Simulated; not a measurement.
# SnSe2/SnSe2 (1T multilayer): a band-gap study from PBE to G0W0 at the band limit, part 2 of 2

The study climbs from cheap functionals to G0W0 on SnSe2/SnSe2 (1T multilayer) and then asks what each convergence step is worth.

Density functionals, hybrids, G0W0, plane waves, PAW. Known limits of the many-body steps: not at the basis limit; coarse mesh for a sheet; no spin-orbit coupling.

So far. Step 4 (PBE+SOC): The gap stands −0.02 eV against PBE. Step 5 (HSE06): The gap stands +0.63 eV against PBE.

In doubt: masses and optical values from hybrid runs of this build are listed as unsure (step 8), which bears on the screening that GW takes from such a start.

### Step 6. G0W0, 6×6×1 mesh, 281 empty bands, screening to 38 eV, PAW set soft_1 files

Now the one-shot GW correction: screening in the RPA, then the self-energy of the levels asked for. This step takes PAW set soft_1 files.

This step: G0W0 on PBE, plane waves, PAW; PAW set soft_1.

input.yaml

```yaml
crystal:
  lattice:
    - [3.8393244952, 0.0, 0.0]
    - [-1.9196622476, 3.3249525462, 0.0]
    - [0.0, 0.0, 41.5]
  atoms:
    - { symbol: Sn, position: [0.0, 0.0, 0.4280748414] }
    - { symbol: Se, position: [0.3333333333, 0.6666666667, 0.4664791567] }
    - { symbol: Se, position: [0.6666666667, 0.3333333333, 0.3896829254] }
    - { symbol: Sn, position: [0.0, 0.0, 0.5719251586] }
    - { symbol: Se, position: [0.3333333333, 0.6666666667, 0.6103170746] }
    - { symbol: Se, position: [0.6666666667, 0.3333333333, 0.5335208433] }
  periodic: [true, true, false]
kpoints:
  mp_grid: { grid: [6, 6, 1] }
hamiltonian:
  xc: pbe
  pseudopotentials: { kind: paw, paw: { folder: soft_1 } }
scf:
  occupations: { method: fixed }
gw:
  n_empty_bands: 281
  ecut_chi: 38
  qp_bands: [v2, c2]
  qp_kpoints: band_edges
  screening: { model: contour_deformation }
```

Launch:

```sh
$ dft run input.yaml --threads 3 --pin off --max-ram 92160MiB --backend cuda --events-out ev --progress --plain --runs-dir out --devices 1 --max-vram 13GiB
```

Numbers of over 12 decimals in the logs are rounded to 6 here.

Log:

```text
GPUs: using 1 of 1 available (devices: 1).
[...]
GPU FFT provider: cuFFT
GPU libraries: cuBLAS 13.8.2, cuFFT 12.4.0, cuSOLVER 12.3.4
Crystal: 6 atoms, lattice volume = 529.771 Å³
Basis set: ecut = 420 eV, 10339 PW (Γ)
Bands: 56, of which v1, the nominal top of the filled ones, is band 46 counted from 1 (45 counted from 0)
Symmetry: 12 space group operations
[...]
k-points: 7 of 36
[...]
2    45     -6.3967   -17.2603     2.1271   -15.0437  0.7071    -6.4867    -6.4863  root
[...]
6    45     -6.4692   -17.0475     2.1819   -14.7540  0.7064    -6.5815    -6.5807  root
     6    46     -6.4692   -17.0475     2.1819   -14.7540  0.7064    -6.5815    -6.5807  root
     6    47     -4.6050   -10.8723    -2.6386   -14.1637  0.7379    -3.9290    -3.9521  root
     6    48     -3.8525   -11.4821    -3.0317   -15.2712  0.7138    -3.0592    -3.0950  root
[key lines of the parts left out:]
SCF converged after 10 iterations
Free energy (F): -33926.883043 eV
Fermi energy:    -5.942750 eV
```

The job ended after 25 s (1 × NVIDIA H100 80GB HBM3 (shared by 6 runs) with 3 threads of AMD EPYC 7R13 (Zen 3), shared host; peak memory 1.7 GiB).

This step gave:

```
bands summed                                 : 327
plane waves in the screening matrix          : 239
G0W0 gap on the mesh                         : 1.292 eV
k of the valence top                         : 0, 0.1667, 0
k of the conduction bottom                   : 0, -0.5, 0
starting gap on the mesh                     : 0.6673 eV
least direct G0W0 gap on the computed points : 1.602 eV
```

The gap on the mesh goes from 0.67 eV to 1.29 eV, a correction of +0.63 eV. Between the two edge states, bare exchange in place of the xc potential would open the gap by 4.95 eV, and correlation takes back 4.33 eV.

### Step 7. G0W0, 6×6×1 mesh, 704 empty bands, screening to 70 eV, PAW set soft_1 files

Another rung: the empty bands reach about as high as the screening cutoff, so the two stay in balance.

input.yaml: that of step 6 with these lines changed.

```diff
@@ -20,5 +20,6 @@
   occupations: { method: fixed }
+  convergence: { dr2_threshold: 1.0e-10 }
 gw:
-  n_empty_bands: 281
-  ecut_chi: 38
+  n_empty_bands: 704
+  ecut_chi: 70.0
   qp_bands: [v2, c2]
```

Log:

```text
GPUs: using 1 of 1 available (devices: 1).
[...]
GPU FFT provider: cuFFT
GPU libraries: cuBLAS 13.8.2, cuFFT 12.4.0, cuSOLVER 12.3.4
Crystal: 6 atoms, lattice volume = 529.771 Å³
Basis set: ecut = 420 eV, 10339 PW (Γ)
Bands: 56, of which v1, the nominal top of the filled ones, is band 46 counted from 1 (45 counted from 0)
Symmetry: 12 space group operations
[...]
k-points: 7 of 36
[...]
GPU buffer pool allocated for 209952 grid points (all kernels)
[...]
SCF iter  13: F=-33926.883043 eV  HF=-33926.883043 eV  |F-HF|=5.09e-11  |Δ(HF+E_count)|=  7.28e-12  Δρ=5.02e-8  dr2=6.11e-11  ethr=1.00e-12  ⟨swp⟩=22.1  Hψ=2462  notcnv=0
SCF 1 converged in 13 iterations: F = -33926.883043 eV  dr2 = 6.11e-11
[...]
G₀W₀ screening: q 1/7
[... further progress lines ...]
SCF converged after 13 iterations
Free energy (F): -33926.883043 eV
[...]
Internal energy: -33926.883043 eV  (E = F + TS)
E sigma→0 (E₀):  -33926.883043 eV
Fermi energy:    -5.942849 eV
[...]
--- Band table (eV; the first three rows and the last of 7) ---
  k-point 0: bands = [... 42 lower, -6.1672, -6.1672, -6.0452, -6.0452, -4.6881, -3.7969, -2.9251, -2.8126, ... 6 higher]
  k-point 1: bands = [... 42 lower, -7.0865, -6.2044, -6.1462, -5.9428, -3.9454, -3.6410, -2.2192, -1.8517, ... 6 higher]
  k-point 2: bands = [... 42 lower, -6.9738, -6.4544, -6.3968, -6.1032, -4.8549, -4.4766, -1.9288, -1.6809, ... 6 higher]
  k-point 6: bands = [... 42 lower, -7.2703, -7.2703, -6.4693, -6.4693, -4.6051, -3.8526, -1.1435, -1.1435, ... 6 higher]
  ° read free of the cell's end (the report's vacuum.weakly_bound_levels)
[...]
0    45     -6.0452   -17.4884     1.6329   -15.5373  0.7121    -6.3676    -6.3633  root
     0    46     -6.0452   -17.4884     1.6329   -15.5373  0.7121    -6.3676    -6.3633  root
     0    47     -4.6881   -11.7018    -2.7140   -14.8142  0.7514    -4.2851    -4.2898  root
     0    48     -3.7969   -11.7795    -3.0343   -15.2730  0.7367    -3.3289    -3.3376  root
     1    45     -6.1462   -17.3951     1.7404   -15.3204  0.7077    -6.4853    -6.4804  root
     1    46     -5.9428   -17.5066     1.6312   -15.5547  0.7139    -6.2676    -6.2636  root
     1    47     -3.9454   -11.7360    -3.0585   -15.2369  0.7261    -3.4961    -3.5030  root
     1    48     -3.6410   -12.0205    -3.1983   -15.6942  0.7191    -3.1574    -3.1657  root
     2    45     -6.3968   -17.2604     1.8624   -15.0437  0.7003    -6.7580    -6.7510  root
     2    46     -6.1032   -17.4293     1.7086   -15.3834  0.7101    -6.4455    -6.4405  root
     2    47     -4.8549   -11.2212    -2.7550   -14.3335  0.7374    -4.4935    -4.4977  root
     2    48     -4.4766   -10.8120    -3.0556   -14.2512  0.7345    -4.0873    -4.0931  root
     3    45     -6.5321   -17.2215     1.9267   -14.9332  0.6943    -6.8999    -6.8936  root
     3    46     -6.2106   -17.3979     1.7539   -15.2990  0.7074    -6.5612    -6.5555  root
     3    47     -5.2756   -10.9508    -2.6730   -13.9534  0.7398    -4.9431    -4.9460  root
     3    48     -4.9297   -11.3045    -2.6740   -14.3058  0.7379    -4.5992    -4.6025  root
     4    45     -6.5692   -16.9317     2.0065   -14.5325  0.6991    -6.9708    -6.9620  root
     4    46     -6.0492   -17.2985     1.7422   -15.2094  0.7122    -6.4011    -6.3960  root
     4    47     -3.8899   -11.7212    -3.1882   -15.3622  0.7163    -3.4271    -3.4372  root
     4    48     -3.8587   -12.0665    -3.1075   -15.6317  0.7150    -3.3941    -3.4011  root
     5    45     -6.5442   -16.7834     1.8252   -14.6028  0.6993    -6.9064    -6.8997  root
     5    46     -6.3785   -17.1719     1.9364   -14.8545  0.7034    -6.7671    -6.7594  root
     5    47     -4.4363   -11.5648    -2.8695   -14.8301  0.7283    -4.0342    -4.0405  root
     5    48     -4.2271   -11.5857    -3.0254   -15.0328  0.7217    -3.7994    -3.8054  root
     6    45     -6.4693   -17.0475     1.9200   -14.7540  0.7002    -6.8502    -6.8427  root
     6    46     -6.4693   -17.0475     1.9200   -14.7540  0.7002    -6.8502    -6.8427  root
     6    47     -4.6051   -10.8723    -2.9119   -14.1638  0.7332    -4.2206    -4.2256  root
     6    48     -3.8526   -11.4821    -3.3289   -15.2713  0.7087    -3.3804    -3.3923  root
```

It took 59 s on 1 × NVIDIA H100 80GB HBM3 (shared by 6 runs) with 3 threads; peak memory 2.8 GiB; 91 s of CPU time.

This step gave:

| Property | Result |
| --- | --- |
| bands summed | 750 |
| plane waves in the screening matrix | 747 |
| q-points in the mesh | 36 |
| G0W0 gap on the mesh | 1.318 eV |
| k of the valence top | 0, 0.1667, 0 |
| k of the conduction bottom | 0, -0.5, 0 |
| starting gap on the mesh | 0.6673 eV |
| Z at the valence top | 0.7139 |
| Z at the conduction bottom | 0.7398 |
| least direct G0W0 gap on the computed points | 1.609 eV |

Against the run with 6×6×1 mesh, 281 empty bands, screening to 38 eV, PAW set soft_1 files, the gap moves by +0.03 eV.

Limits: finite bands, cutoff and mesh; coarse mesh for a sheet; no spin-orbit coupling. v1 is the top filled band, c1 the lowest empty one. Levels before and after the correction, in eV, zero at the valence-band top of each column:

|  | conduction bottom | valence top |
| --- | --- | --- |
| Kohn-Sham | 0.67 | 0.00 |
| G0W0 | 1.32 | 0.00 |

|  | level | occupation | energy (eV) |
| --- | --- | --- | --- |
| Kohn-Sham | (0 0.167 0) v2 | 2 | -0.203 |
| Kohn-Sham | (0 0.167 0) v1 | 2 | 0.000 |
| Kohn-Sham | (0 0.167 0) c1 | 0 | 1.997 |
| Kohn-Sham | (0 0.167 0) c2 | 0 | 2.302 |
| Kohn-Sham | (0 -0.5 0) v2 | 2 | -0.589 |
| Kohn-Sham | (0 -0.5 0) v1 | 2 | -0.268 |
| Kohn-Sham | (0 -0.5 0) c1 | 0 | 0.667 |
| Kohn-Sham | (0 -0.5 0) c2 | 0 | 1.013 |
| G0W0 | (0 0.167 0) v2 | 2 | -0.217 |
| G0W0 | (0 0.167 0) v1 | 2 | 0.000 |
| G0W0 | (0 0.167 0) c1 | 0 | 2.761 |
| G0W0 | (0 0.167 0) c2 | 0 | 3.098 |
| G0W0 | (0 -0.5 0) v2 | 2 | -0.630 |
| G0W0 | (0 -0.5 0) v1 | 2 | -0.292 |
| G0W0 | (0 -0.5 0) c1 | 0 | 1.318 |
| G0W0 | (0 -0.5 0) c2 | 0 | 1.661 |

How the two edges are built up, in eV (the quasiparticle level is the starting level plus Σx plus Σc less Vxc):

| run | edge | start | Σx | Σc | Vxc | Z | QP |
| --- | --- | --- | --- | --- | --- | --- | --- |
| 327 bands | valence top | -5.94 | -17.51 | 1.93 | -15.55 | 0.72 | -5.97 |
| 327 bands | conduction bottom | -5.28 | -10.95 | -2.40 | -13.95 | 0.74 | -4.68 |
| 750 bands | valence top | -5.94 | -17.51 | 1.63 | -15.55 | 0.71 | -6.26 |
| 750 bands | conduction bottom | -5.28 | -10.95 | -2.67 | -13.95 | 0.74 | -4.95 |

### Step 8. G0W0@HSE06, 6×6×1 mesh, 327 empty bands, screening to 42 eV, PAW set soft_1 files

The same correction from a different start measures what one shot leaves open. Bands and cutoff are not those of the step before, so part of the change comes from them.

This step: G0W0 on HSE06, plane waves, PAW; PAW set soft_1.

input.yaml: that of step 7 with these lines changed.

```diff
@@ -16,3 +16,3 @@
 hamiltonian:
-  xc: pbe
+  xc: hse06
   pseudopotentials: { kind: paw, paw: { folder: soft_1 } }
@@ -20,6 +20,5 @@
   occupations: { method: fixed }
-  convergence: { dr2_threshold: 1.0e-10 }
 gw:
-  n_empty_bands: 704
-  ecut_chi: 70.0
+  n_empty_bands: 327
+  ecut_chi: 42
   qp_bands: [v2, c2]
```

Log:

```text
GPUs: using 1 of 1 available (devices: 1).
[...]
GPU FFT provider: cuFFT
GPU libraries: cuBLAS 13.8.2, cuFFT 12.4.0, cuSOLVER 12.3.4
Crystal: 6 atoms, lattice volume = 529.771 Å³
Basis set: ecut = 420 eV, 10339 PW (Γ)
Bands: 56, of which v1, the nominal top of the filled ones, is band 46 counted from 1 (45 counted from 0)
Symmetry: 12 space group operations
[...]
k-points: 7 of 36
[...]
1    47     -3.7503   -11.3705    -2.7589   -14.8360  0.7763    -3.0318    -3.0438  root
     1    48     -3.4140   -11.6698    -2.8590   -15.2628  0.7699    -2.6656    -2.6801  root
[...]
6    45     -7.0714   -17.0827     1.9648   -15.2841  0.7529    -6.9058    -6.9051  root
     6    46     -7.0714   -17.0827     1.9648   -15.2841  0.7529    -6.9058    -6.9051  root
     6    47     -4.4573   -10.5079    -2.6365   -13.7781  0.7795    -3.8160    -3.8236  root
     6    48     -3.6192   -11.1592    -2.9394   -14.8047  0.7629    -2.8974    -2.9132  root
[key lines of the parts left out:]
Free energy (F): -33941.105770 eV
Fermi energy:    -6.477675 eV
```

The job ended after 90 s (1 × NVIDIA H100 80GB HBM3 (shared by 6 runs) with 3 threads; peak memory 2.6 GiB; 2 min of CPU time).

This step gave:

```yaml
bands_summed: 373
plane_waves_in_the_screening_matrix: 307
g0w0_gap_on_the_mesh: 1.691 eV
k_of_the_valence_top: 0, 0.1667, 0
k_of_the_conduction_bottom: 0, -0.5, 0
starting_gap_on_the_mesh: 1.293 eV
least_direct_g0w0_gap_on_the_computed_points: 2.014 eV
```

Against the run with 6×6×1 mesh, 704 empty bands, screening to 70 eV, PAW set soft_1 files on PBE, the gap moves by +0.37 eV, while the start moved by +0.63 eV.

### Step 9. The ladder

Times are wall times on 1 × NVIDIA H100 80GB HBM3 (shared by 6 runs) with 3 threads of AMD EPYC 7R13 (Zen 3), shared host, good to a factor of about two. G0W0 rows are gaps on the mesh, lowered by the amount that the mesh misses the start's edges, a rough step that assumes the same correction there.

| level | gap (eV) | least direct gap (eV) | time |
| --- | --- | --- | --- |
| PBE | 0.66 | 0.93 | 12 s |
| PBE+SOC | 0.65 | 0.94 | 10 s |
| HSE06 | 1.29 | 1.59 | 47 s |
| G0W0@PBE (281 empty bands) | 1.29 | - | 25 s |
| G0W0@PBE (704 empty bands) | 1.31 | - | 59 s |
| G0W0@HSE06 (327 empty bands) | 1.69 | - | 90 s |

### Step 10. Adding up the best estimate

| term | eV | running total (eV) |
| --- | --- | --- |
| G0W0 on the mesh, top rung | 1.318 | 1.318 |
| to the limit, by a line in one over the bands through the two top rungs | +0.019 | 1.337 |
| spin-orbit change, from PBE | −0.017 | 1.320 |

### Step 11. Outcome

| Property | Result |
| --- | --- |
| PBE gap | 0.66 eV, indirect |
| HSE06 | 1.29 eV |
| G0W0, top rung on the mesh | 1.32 eV |
| best estimate, G0W0@PBE with spin-orbit change | 1.32 eV |
| GW settings of the top rung | 6×6×1 mesh, 704 empty bands, screening to 70 eV, PAW set soft_1 files |
| known limits | one-shot GW, static lattice; one k mesh, untested; coarse mesh for a sheet |

The best estimate for G0W0@PBE is 1.32 eV, indirect by PBE+SOC, against 0.65 eV at the start (both with spin-orbit coupling). The limit rests on the two highest rungs, unchecked by another pair. Among the functionals HSE06 comes nearest: −0.05 eV from the estimate without its spin-orbit term (1.34 eV). All runs took 4.4 min, 66 % of it in G0W0. The mesh in the plane is coarse for a sheet; gap and any exciton binding can still move on denser ones.

[Paths, hosts, dates, memory and timing lines, banners, echoed tables and standing remarks are left out of the program output.]

[Logs are printed without paths, hosts, clocks, repeated set-up lines and the standing remarks that a program may print on its own settings, such as how far it seeks lower states.]

[Runs of the session that timed out or met a known fault of the program may be left out.]

[Cells called generated may have been cut or substituted from an entry of the Crystallography Open Database or the Materials Project.]

[Hosts, paths, dates, database ids (printed as entryN), source tags and the programs' standing remarks are cut or masked in the printed files.]
